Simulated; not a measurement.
Computed results, one entry a study.

### Simulated STM of graphene on Co(0001)

The cell holds 6 atoms: 4 Co and 2 C. Cell: a = 2.467 Å, b = 2.467 Å, c = 25.407 Å, α = 90.0°, β = 90.0°, γ = 120.0°. Vacuum lies along c.

```xyz
6
Lattice="2.4670 0.0000 0.0000 -1.2335 2.1365 0.0000 0.0000 0.0000 25.4068" Properties=species:S:1:pos:R:3
Co    0.0000    1.4243    8.5000
Co    0.0000    0.0000   10.5356
Co    0.0000    1.4243   12.5562
Co    0.0000    0.0000   14.5022
C     0.0000    0.0000   16.6366
C     1.2335    0.7122   16.6213
```

| Item | Value |
| --- | --- |
| method | plane-wave DFT, PBE-D3(BJ), built-in PAW; Tersoff-Hamann images (and 1 further level or step) |
| program | unnamed code |
| settings of one run | cutoff 420 eV, 30×30×1 k-mesh, Fermi-Dirac occupations, smearing width 0.05 eV, collinear spin, surface graphene on Co(0001), biases (-0.3, -1, -2, 0.3, 1, 2) V, heights (3, 4.5) Å, PAW set soft 2, starting moments 1.7 1.7 1.7 1.7 0 0 μB |
| cost | 4 runs, 88 s in all on 4 threads of INTEL XEON PLATINUM 8581C at 2.10GHz (Emerald Rapids), shared host (the runs of this entry) |
| notes | The run is spin-polarised, with a total moment of 6.41 μB a cell (absolute 7.16). The program’s warnings: published levels not confirmed and xc potential rough in thin density. The metal is strained in the plane to fit the layer, and one registry was run. |
| work function | 3.41 eV |
| filled states, sample bias -0.3 V, setpoint the mean density at 3 Å | corrugation 0.038 Å, highest over C |
| filled states, sample bias -0.3 V, setpoint the mean density at 4.5 Å | corrugation 0.0020 Å, too flat to name a site |
| filled states, sample bias -1 V, setpoint the mean density at 3 Å | corrugation 0.11 Å, highest over C |
| filled states, sample bias -1 V, setpoint the mean density at 4.5 Å | corrugation 0.013 Å, highest over C |
| filled states, sample bias -2 V, setpoint the mean density at 3 Å | corrugation 0.092 Å, highest over C |
| filled states, sample bias -2 V, setpoint the mean density at 4.5 Å | corrugation 0.010 Å, highest over C |
| empty states, sample bias +0.3 V, setpoint the mean density at 3 Å | corrugation 0.072 Å, highest over C |
| empty states, sample bias +0.3 V, setpoint the mean density at 4.5 Å | corrugation 0.0095 Å, too flat to name a site |
| empty states, sample bias +1 V, setpoint the mean density at 3 Å | corrugation 0.043 Å, highest over C |
| empty states, sample bias +1 V, setpoint the mean density at 4.5 Å | corrugation 7.5e-4 Å, too flat to name a site |
| empty states, sample bias +2 V, setpoint the mean density at 3 Å | corrugation 0.035 Å, highest over C |
| empty states, sample bias +2 V, setpoint the mean density at 4.5 Å | corrugation 0.0014 Å, too flat to name a site |

The bright spots lie over C in the filled states and over C in the empty states, with corrugations from 7.5e-4 to 0.11 Å. Between 3 and 5 Å the density falls as exp(−2κz) with κ from 0.89 to 1.20 Å⁻¹, so the current drops by a factor of 5.9 to 11 per ångström.

[Logs are printed without paths, hosts, clocks, repeated set-up lines and the standing remarks that a program may print on its own settings, such as how far it seeks lower states.]

[Hosts, paths, dates, database ids (printed as entryN), source tags and the programs' standing remarks are cut or masked in the printed files.]
